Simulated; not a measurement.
**1T-SrBr2 monolayer in a perpendicular field**

What dipole does a perpendicular field induce in the 1T-SrBr2 monolayer, and does the gap follow? A positive field points along +c.

Calculated with an electronic-structure code; plane-wave DFT, PBE-D3(BJ), built-in PAW (set soft_1); PAW set soft_1.

**1. Set-up**

The cell holds 3 atoms: 2 Br and 1 Sr. Cell: a = 4.258 Å, b = 4.258 Å, c = 38.386 Å, α = 90.0°, β = 90.0°, γ = 120.0°. Vacuum lies along c.

**2. Relaxation**

The starting cell is a guess, so the in-plane lattice and the atoms are relaxed first, with the slab cut off from its images along the normal.

Contents of input.yaml:

```yaml
crystal:
  lattice:
    - [4.258265, 0.0, 0.0]
    - [-2.1291325, 3.687765666, 0.0]
    - [0.0, 0.0, 38.3856384233]
  atoms:
    - { symbol: Br, position: [0.6666666667, 0.3333333333, 0.4519919614] }
    - { symbol: Sr, position: [0.0, 0.0, 0.5] }
    - { symbol: Br, position: [0.3333333333, 0.6666666667, 0.5480080386] }
  periodic: [true, true, false]
kpoints:
  mp_grid: { grid: [12, 12, 1] }
hamiltonian:
  xc: pbe
  dispersion: d3bj
  pseudopotentials: { kind: paw, paw: { folder: soft_1 } }
scf:
  occupations: { method: fermi_dirac, width: 0.05 }
  convergence: { dr2_threshold: 1.0e-09 }
relax:
  f_tol: 0.004
  max_steps: 90
  cell: {}
output:
  write_potential: true
  write_density: true
  volumetric_format: npy
```

Command:

```
dft run input.yaml --threads 2 --pin off --max-ram 3072MiB --backend cpu --events-out ev --progress --plain --runs-dir out
```

Numbers of over 12 decimals in the logs are rounded to 6 here.

What it wrote:

```text
Warning: relax.cell: scf.convergence.dr2_threshold = 1e-9 eV is looser than the 1.60173671808e-10 eV advised for a relaxation that steers and ends on the stress (1e-10 eV for each atom of the cell: 3, times the square of relax.cell.stress_2d_tol = 0.05 N/m over 13.7 Å (the atoms' height at the walk's start and 5 Å past either face), 3.653e-2 GPa, over a crystal's default 0.05). What an SCF threshold leaves in a stress goes as its square root, and in the free energy as the threshold itself, and one threshold admits the most on a small cell: [figures from the program's tests cut] Set scf.convergence.dr2_threshold to 1.60173671808e-10 eV or tighter. [rest of the remark cut]
Engine: dft, aarch64-unknown-linux-gnu
Pseudopotentials: kind: paw
Pseudopotential: Br, paw, valence charge 7, recommended cutoff 420 eV (normal), soft_1/Br.paw
Pseudopotential: Sr, paw, valence charge 10, recommended cutoff 420 eV (normal), soft_1/Sr.paw
Functional definition: PBE
  parameter kappa = 0.804
  parameter beta = 0.066725
  exchange = pbe_x(kappa = kappa, mu = beta*pi^2/3)
  correlation = pbe_c(beta = beta)
Crystal: 3 atoms, lattice volume = 602.788 Å³
Basis set: ecut = 420 eV, 11739 PW (Γ), exchange–correlation on 60×60×540 points (8 copies of the dense FFT grid, shifted against one another)
Bands: 16, of which v1, the nominal top of the filled ones, is band 12 counted from 1 (11 counted from 0)
Symmetry: 12 space group operations
Space group: P-3m1 (ITA 164), of the structure as read, at distance tolerance 8.4e-5 Å
k-points: 19 of 144
Non-local potential: Br, projectors of the file, l = 0: 2, l = 1: 2, l = 2: 2
Non-local potential: Sr, projectors of the file, l = 0: 3, l = 1: 2, l = 2: 2
PAW form: soft (Blöchl's): semilocal exchange-correlation on the pseudo side does not see the compensation charge
PAW one-centre angular grid: Br, 110 points (default); XC on 64 Gauss nodes
PAW one-centre angular grid: Sr, 110 points (default); XC on 64 Gauss nodes
Initial density: superposition of atomic densities (neutral atoms: chi_scale 0, normalization atom)
Initial wavefunctions: pseudopotential atomic-orbital guess
Functional: x = pbe(κ = 0.804, μ = 0.219515), c = pbe(β = 0.066725)
SCF iter   1: F=—  HF=-9117.472281 eV  |F-HF|=—  |Δ(HF+E_count)|=         —  Δρ=8.38e-3  dr2=8.11e-1  ethr=3.10e-3  ⟨swp⟩=22.3  Hψ=4311  notcnv=0
preconditioner: auto → Resta (q_TF=auto, 1.594 Å⁻¹)  ε∞=1.3  [insulator: Δε(μ)=4.989 eV  Ē_g=13.423 eV  σ=0.050 eV  W_gap=1.00  n_scr=18 (ndim 8)  ℏωp=7.1 eV  f_vac=0.792  D(μ)=0.00/eV (n_scr^D=0)  ε∞_Penn≈1.3  vacuum switching on, ρ_ref=1.3e-2 e/Å³]
SCF iter   2: F=—  HF=-9117.302993 eV  |F-HF|=—  |Δ(HF+E_count)|=   1.69e-1  Δρ=3.45e-3  dr2=7.18e-2  ethr=3.10e-3  ⟨swp⟩=3.7  Hψ=747  notcnv=0
SCF iter   3: F=—  HF=-9117.322228 eV  |F-HF|=—  |Δ(HF+E_count)|=   1.92e-2  Δρ=1.39e-3  dr2=1.80e-2  ethr=2.99e-4  ⟨swp⟩=4.3  Hψ=682  notcnv=0
SCF iter   4: F=—  HF=-9117.327786 eV  |F-HF|=—  |Δ(HF+E_count)|=   5.56e-3  Δρ=5.26e-4  dr2=2.86e-3  ethr=7.52e-5  ⟨swp⟩=3.3  Hψ=573  notcnv=0
SCF iter   5: F=—  HF=-9117.328437 eV  |F-HF|=—  |Δ(HF+E_count)|=   6.52e-4  Δρ=8.55e-5  dr2=5.67e-5  ethr=1.19e-5  ⟨swp⟩=3.2  Hψ=663  notcnv=0
SCF iter   6: F=—  HF=-9117.328458 eV  |F-HF|=—  |Δ(HF+E_count)|=   2.09e-5  Δρ=2.02e-5  dr2=1.10e-5  ethr=2.36e-7  ⟨swp⟩=3.1  Hψ=632  notcnv=0
SCF iter   7: F=—  HF=-9117.328450 eV  |F-HF|=—  |Δ(HF+E_count)|=   8.25e-6  Δρ=4.24e-6  dr2=1.56e-7  ethr=4.57e-8  ⟨swp⟩=2.6  Hψ=540  notcnv=0
SCF iter   8: F=—  HF=-9117.328264 eV  |F-HF|=—  |Δ(HF+E_count)|=   1.86e-4  Δρ=1.22e-6  dr2=1.17e-8  ethr=6.52e-10  ⟨swp⟩=3.6  Hψ=715  notcnv=0
SCF iter   9: F=-9117.328264 eV  HF=-9117.328264 eV  |F-HF|=1.16e-10  |Δ(HF+E_count)|=   1.83e-9  Δρ=8.65e-8  dr2=1.16e-10  ethr=4.17e-12  ⟨swp⟩=13.9  Hψ=2840  notcnv=0
SCF 1 converged in 9 iterations: F = -9117.328264 eV  dr2 = 1.16e-10
  greatest PAW one-centre occupation: 0.987 electrons in one spin orbital (limit 2), on the Sr atom at site 1 (counted from 0), in its partial waves of l = 0
relax step   1: F+E_penalty+E_count = -9117.32826403 eV  Δ(F+E_penalty+E_count) = +0.000e0 eV  max|allowed force component| = 4.248e-1 eV/Å  Δτ_max = 0.0000 Å  P = +0.696 N/m  Ω = 602.788 Å³  fix = [c, alpha, beta]  reactions: c +0.000 N/m  (9 SCF iters, accepted)
Crystal: 3 atoms, lattice volume = 628.265 Å³
Basis set: ecut = 420 eV, 12339 PW (Γ), exchange–correlation on 60×60×540 points (8 copies of the dense FFT grid, shifted against one another)
Initial density: handed on by an earlier stage of this run
Initial wavefunctions: those handed on with the density
iter 1 solved again at ethr=3.29e-4 eV; its pass at ethr=3.10e-3 eV (dr2=7.90e-2 eV) is discarded
SCF iter   1: F=—  HF=-9117.449300 eV  |F-HF|=—  |Δ(HF+E_count)|=         —  Δρ=2.09e-3  dr2=9.39e-2  ethr=3.29e-4  ⟨swp⟩=2.5  Hψ=3429  notcnv=0
eigensolver tolerance schedule calibrated: the retry pair's looser diagonalisation under-reported the residual by θ = 0.16 (0.16/decade); ethr = c·dr2/N_el runs at the constant in force after the calibration composes with the one it found (an armed cap, an earlier calibration), c = 3.8e-2
preconditioner: auto → Resta (q_TF=auto, 1.583 Å⁻¹)  ε∞=1.3  [insulator: Δε(μ)=5.017 eV  Ē_g=13.374 eV  σ=0.050 eV  W_gap=1.00  n_scr=18 (ndim 8)  ℏωp=6.9 eV  f_vac=0.810  D(μ)=0.00/eV (n_scr^D=0)  ε∞_Penn≈1.3  vacuum switching on, ρ_ref=1.3e-2 e/Å³]
SCF iter   2: F=—  HF=-9117.426311 eV  |F-HF|=—  |Δ(HF+E_count)|=   2.30e-2  Δρ=8.87e-4  dr2=7.85e-3  ethr=1.48e-4  ⟨swp⟩=5.3  Hψ=904  notcnv=0  defer=1
SCF iter   3: F=—  HF=-9117.424251 eV  |F-HF|=—  |Δ(HF+E_count)|=   2.06e-3  Δρ=3.98e-4  dr2=1.15e-3  ethr=1.23e-5  ⟨swp⟩=3.2  Hψ=657  notcnv=0
SCF iter   4: F=—  HF=-9117.424161 eV  |F-HF|=—  |Δ(HF+E_count)|=   9.00e-5  Δρ=9.72e-5  dr2=6.81e-5  ethr=1.80e-6  ⟨swp⟩=2.2  Hψ=520  notcnv=0
SCF iter   5: F=—  HF=-9117.424170 eV  |F-HF|=—  |Δ(HF+E_count)|=   8.45e-6  Δρ=1.53e-5  dr2=1.72e-6  ethr=1.07e-7  ⟨swp⟩=3.1  Hψ=697  notcnv=0
SCF iter   6: F=—  HF=-9117.423969 eV  |F-HF|=—  |Δ(HF+E_count)|=   2.01e-4  Δρ=3.01e-6  dr2=4.76e-8  ethr=2.71e-9  ⟨swp⟩=3.0  Hψ=625  notcnv=0
SCF iter   7: F=—  HF=-9117.423969 eV  |F-HF|=—  |Δ(HF+E_count)|=   2.62e-8  Δρ=8.82e-7  dr2=5.21e-9  ethr=7.47e-11  ⟨swp⟩=3.4  Hψ=724  notcnv=0
SCF iter   8: F=-9117.423969 eV  HF=-9117.423969 eV  |F-HF|=2.69e-10  |Δ(HF+E_count)|=   1.35e-9  Δρ=1.34e-7  dr2=1.12e-10  ethr=1.57e-12  ⟨swp⟩=12.6  Hψ=2629  notcnv=0
SCF 2 converged in 8 iterations: F = -9117.423969 eV  dr2 = 1.12e-10
[...]
SCF iter   5: F=—  HF=-9117.447556 eV  |F-HF|=—  |Δ(HF+E_count)|=   1.95e-4  Δρ=2.76e-6  dr2=4.55e-8  ethr=3.87e-9  ⟨swp⟩=3.2  Hψ=640  notcnv=0
SCF iter   6: F=—  HF=-9117.447556 eV  |F-HF|=—  |Δ(HF+E_count)|=   2.92e-8  Δρ=6.62e-7  dr2=1.93e-9  ethr=1.90e-10  ⟨swp⟩=3.1  Hψ=623  notcnv=0
SCF iter   7: F=-9117.447556 eV  HF=-9117.447556 eV  |F-HF|=1.55e-10  |Δ(HF+E_count)|=   3.79e-9  Δρ=1.40e-7  dr2=1.22e-10  ethr=4.17e-12  ⟨swp⟩=12.4  Hψ=2544  notcnv=0
SCF 3 converged in 7 iterations: F = -9117.447556 eV  dr2 = 1.22e-10
relax step   3: F+E_penalty+E_count = -9117.44755639 eV  Δ(F+E_penalty+E_count) = -2.359e-2 eV  max|allowed force component| = 8.477e-2 eV/Å  Δτ_max = 0.0233 Å  P = +0.857 N/m  Ω = 644.716 Å³  energy of the carried Pulay correction = -1.722e-4 eV  fix = [c, alpha, beta]  reactions: c +0.000 N/m  (7 SCF iters, accepted)
[...]
relax step   4: F+E_penalty+E_count = -9117.46782045 eV  Δ(F+E_penalty+E_count) = -2.026e-2 eV  max|allowed force component| = 1.613e-2 eV/Å  Δτ_max = 0.0265 Å  P = +0.097 N/m  Ω = 673.949 Å³  energy of the carried Pulay correction = -2.856e-4 eV  fix = [c, alpha, beta]  reactions: c +0.000 N/m  (7 SCF iters, accepted)
[...]
relax step   5: F+E_penalty+E_count = -9117.46873123 eV  Δ(F+E_penalty+E_count) = -9.108e-4 eV  max|allowed force component| = 5.240e-3 eV/Å  Δτ_max = 0.0169 Å  P = -0.000 N/m  Ω = 681.363 Å³  energy of the carried Pulay correction = -3.135e-4 eV  fix = [c, alpha, beta]  reactions: c -0.000 N/m  (6 SCF iters, accepted)
[...]
relax step   6: F+E_penalty+E_count = -9117.46874371 eV  Δ(F+E_penalty+E_count) = -1.248e-5 eV  max|allowed force component| = 6.440e-4 eV/Å  Δτ_max = 0.0028 Å  P = -0.002 N/m  Ω = 682.104 Å³  energy of the carried Pulay correction = -3.163e-4 eV  fix = [c, alpha, beta]  reactions: c -0.000 N/m  (5 SCF iters, accepted)
Basis set: ecut = 420 eV, 13251 PW (Γ), exchange–correlation on 64×64×540 points (8 copies of the dense FFT grid, shifted against one another)
Initial wavefunctions: pseudopotential atomic-orbital guess (no wavefunctions were taken with the density)
iter 1 solved again at ethr=1.90e-6 eV; its pass at ethr=3.10e-3 eV (dr2=4.56e-4 eV) is discarded
SCF iter   1: F=—  HF=-9117.469292 eV  |F-HF|=—  |Δ(HF+E_count)|=         —  Δρ=3.03e-5  dr2=6.82e-7  ethr=1.90e-6  ⟨swp⟩=5.2  Hψ=5488  notcnv=0
eigensolver tolerance schedule: the retry pair's looser diagonalisation over-reported the residual by 668.18 of it (diagonalisation noise at 0.70 of the residual, at the tolerance the schedule requests for it); recorded, not acted on — ethr = c·dr2/N_el stays at c = 1.0e-1
preconditioner: auto → Resta (q_TF=auto, 1.562 Å⁻¹)  ε∞=1.3  [insulator: Δε(μ)=5.135 eV  Ē_g=13.302 eV  σ=0.050 eV  W_gap=1.00  n_scr=18 (ndim 8)  ℏωp=6.7 eV  f_vac=0.812  D(μ)=0.00/eV (n_scr^D=0)  ε∞_Penn≈1.3  vacuum switching on, ρ_ref=1.3e-2 e/Å³]
SCF iter   2: F=—  HF=-9117.469384 eV  |F-HF|=—  |Δ(HF+E_count)|=   9.17e-5  Δρ=1.54e-5  dr2=2.31e-7  ethr=2.84e-9  ⟨swp⟩=3.9  Hψ=800  notcnv=0
SCF iter   3: F=—  HF=-9117.469394 eV  |F-HF|=—  |Δ(HF+E_count)|=   1.04e-5  Δρ=4.66e-6  dr2=9.83e-8  ethr=9.64e-10  ⟨swp⟩=3.4  Hψ=668  notcnv=0
SCF iter   4: F=—  HF=-9117.469395 eV  |F-HF|=—  |Δ(HF+E_count)|=   1.47e-6  Δρ=7.32e-7  dr2=6.93e-9  ethr=4.10e-10  ⟨swp⟩=2.3  Hψ=484  notcnv=0
SCF iter   5: F=-9117.469395 eV  HF=-9117.469395 eV  |F-HF|=6.89e-9  |Δ(HF+E_count)|=   7.23e-9  Δρ=2.52e-7  dr2=8.24e-10  ethr=4.17e-12  ⟨swp⟩=19.5  Hψ=3374  notcnv=0
the search or the solves at the SCF's close seem to have found levels that the self-consistency loop had missed (the run counts 1). By its estimate they hold under 1e-12 electrons; where the run keeps them, the occupations were computed again with them
SCF 7 converged in 5 iterations: F = -9117.469395 eV  dr2 = 8.24e-10
  greatest PAW one-centre occupation: 0.986 electrons in one spin orbital (limit 2), on the Sr atom at site 1 (counted from 0), in its partial waves of l = 0
relax step   7: F+E_penalty+E_count = -9117.46939549 eV  Δ(F+E_penalty+E_count) = -6.518e-4 eV  max|allowed force component| = 8.386e-4 eV/Å  Δτ_max = 0.0000 Å  P = +0.007 N/m  Ω = 682.104 Å³  fix = [c, alpha, beta]  reactions: c +0.000 N/m  stress off target by 6.95e-3 N/m on what of the cell is left free  SCF on the basis re-selected at this cell (its energy is not comparable with the rows above)  (5 SCF iters)
basis re-selected at this cell: Δ(F+E_penalty+E_count) = -6.518e-4 eV, ΔP = +0.009 N/m vs the last step (what re-selecting the basis moved, of the pressure what is left beyond the Pulay correction that the steps carried, after the strain that the cell walked since its last selection, with what the two solves' SCF thresholds leave and, on support functions, any second-order correction that the steps lacked; it is no measure of the basis error at this ecutwfc). The dense FFT grid was sized anew with the basis: this SCF ran on 32×32×270 points, the steps before it on 30×30×270, so part of this shift can come from that change (see relax.cell in the input reference). [rest of the remark cut]
WARN: The output density's exchange-correlation potential varies sharply where the density is thin. Do not read a vacuum level from v_tot or v_xc, or from such a field of the output density. On a cell that repeats whose density bears no net charge and no dipole along the vacuum's axis use v_es (v_loc + v_h of the components); under efield.dipole_correction with no amplitude use v_es + v_field, which holds any externa [...]
SCF converged after 5 iterations
Free energy (F): -9117.469395 eV
Harris-Foulkes:  -9117.469395 eV  (|F-HF|=6.89e-9)
Internal energy: -9117.469395 eV  (E = F + TS)
E sigma→0 (E₀):  -9117.469395 eV
Fermi energy:    -4.903573 eV
--- Per-component energies (eV) ---
  E_band       = -394.488739
  E_kinetic    = 496.810611
  E_local      = -24779.000253  (includes V_loc(G=0)·N_el)
  E_nonlocal   = 335.844886
  E_hartree    = 11989.572619
  E_xc         = -570.325836
  E_vxc        = -374.758717  (∫ρ·V_xc dr)
  E_paw        = -7317.457427  (= ΣΔE_a)
  E_vpaw       = -52.532018  (= ΣTr[D̂ρ^β])
  E_aug_tail   = -0.000017  (compensation charges beyond the density's cutoff)
  E_ewald      = 10727.532956
  E_disp       = -0.446934  (pairwise vdW)
  E_smearing   = -0.000000  (= −TS)
  E_closure    = -0.000000  (closes the sum)
  Σ components = -9117.469395   (vs F -9117.469395, Δ=0.00e0)
--- Forces (eV/Å), atoms counted from 1 ---
  atom   1  Br     0.00000000    -0.00000000     0.00083865
  atom   2  Sr    -0.00000000     0.00000000     0.00000000
  atom   3  Br    -0.00000000     0.00000000    -0.00083865
  max |Σ_I F_I| component: 1.16e-17 eV/Å
--- 2D stress c σ (N/m, compression-positive) ---
        0.006948       0.000000       0.000000
        0.000000       0.006948      -0.000000
        0.000000      -0.000000       0.000000
  P = ½ c Tr σ = 0.0069 N/m
--- Band table (eV; the first three rows and the last of 19) ---
  k-point 0: bands = [... 8 lower, -8.3514, -7.6589, -7.6322, -7.6322, -2.4209, -1.3535, -1.3535, -1.0314]
  k-point 1: bands = [... 8 lower, -8.3416, -7.7275, -7.6584, -7.6201, -2.2553, -1.4616 (-1.4616°), -1.2712, -1.0166]
  k-point 2: bands = [... 8 lower, -8.3148, -7.9457, -7.7284, -7.5650, -1.9179, -1.5307 (-1.5307°), -1.0401, -0.9870]
  k-point 18: bands = [... 8 lower, -8.5932, -8.0256, -7.9728, -7.9728, -1.1208, -0.9722, -0.9722, 0.5417]
  ° read free of the cell's end (the report's vacuum.weakly_bound_levels)
--- Relaxed structure (6 steps of the walk, 6 accepted, 1 SCFs on fresh bases) ---
  F+E_penalty+E_count = -9117.46939549 eV   max|allowed force component| = 8.386e-4 eV/Å   (the final SCF, on the basis selected at the relaxed cell)
  cell:  # Å, volume = 682.1043 Å³
    - [4.529765, 0.0, 0]
    - [-2.264883, 3.922892, 0]
    - [0, 0, 38.3856384233]
  atoms:
    - { symbol: Br, position: [0.666667, 0.333333, 0.458626] }
    - { symbol: Sr, position: [0, 0, 0.500000] }
    - { symbol: Br, position: [0.333333, 0.666667, 0.541374] }
```

Elapsed: 38 s, on 2 threads of Arm Neoverse V2, shared host; peak memory 0.77 GiB; 75 s of CPU time.

The steps of the relaxation:

```csv
step,energy less that of the first step (eV),largest force component (eV/Å),volume (Å³)
1,0.0000,0.4248,602.79
2,-0.0957,0.1175,628.27
3,-0.1193,0.0848,644.72
4,-0.1396,0.0161,673.95
5,-0.1405,0.0052,681.36
6,-0.1405,0.0006,682.10
7*,-0.1411,0.0008,682.10
```

Relaxation steps marked * repeat the geometry before them on a plane-wave basis chosen anew for their cell, so energy and pressure can jump there.

Forces are held to the 12 operations that the run works with; a distortion that breaks them can't arise in this run.

```csv
cell as run,before,after,change
a (Å),4.258,4.530,+6.4 %
b (Å),4.258,4.530,+6.4 %
```

The atoms that moved most (Å, along periodic axes as changes of fractional coordinates times the final cell, across vacuum about the mean position):

```csv
atom,dx,dy,dz,length
Br3,0.000,0.000,-0.255,0.255
Br1,0.000,0.000,0.255,0.255
```

The relaxed structure:

```xyz
3
Lattice="4.5298 0.0000 0.0000 -2.2649 3.9229 0.0000 0.0000 0.0000 38.3856" Properties=species:S:1:pos:R:3
Br    2.2649    1.3076   17.6046
Sr    0.0000    0.0000   19.1928
Br    0.0000    2.6153   20.7810
```

Numbers from this step:

| Quantity | Value |
| --- | --- |
| gap on the k-mesh | 5.135 eV |

The lattice constant a goes from 4.258 to 4.530 Å.

[end of part 1 of 2]

[Logs are printed without paths, hosts, clocks, repeated set-up lines and the standing remarks that a program may print on its own settings, such as how far it seeks lower states.]

[Hosts, paths, dates, database ids (printed as entryN), source tags and the programs' standing remarks are cut or masked in the printed files.]

[Maps of the electrostatic potential energy from the program leave out the sawtooth potential of an applied field or a dipole correction, so their vacuum need not be flat; planar profiles and work functions include it.]
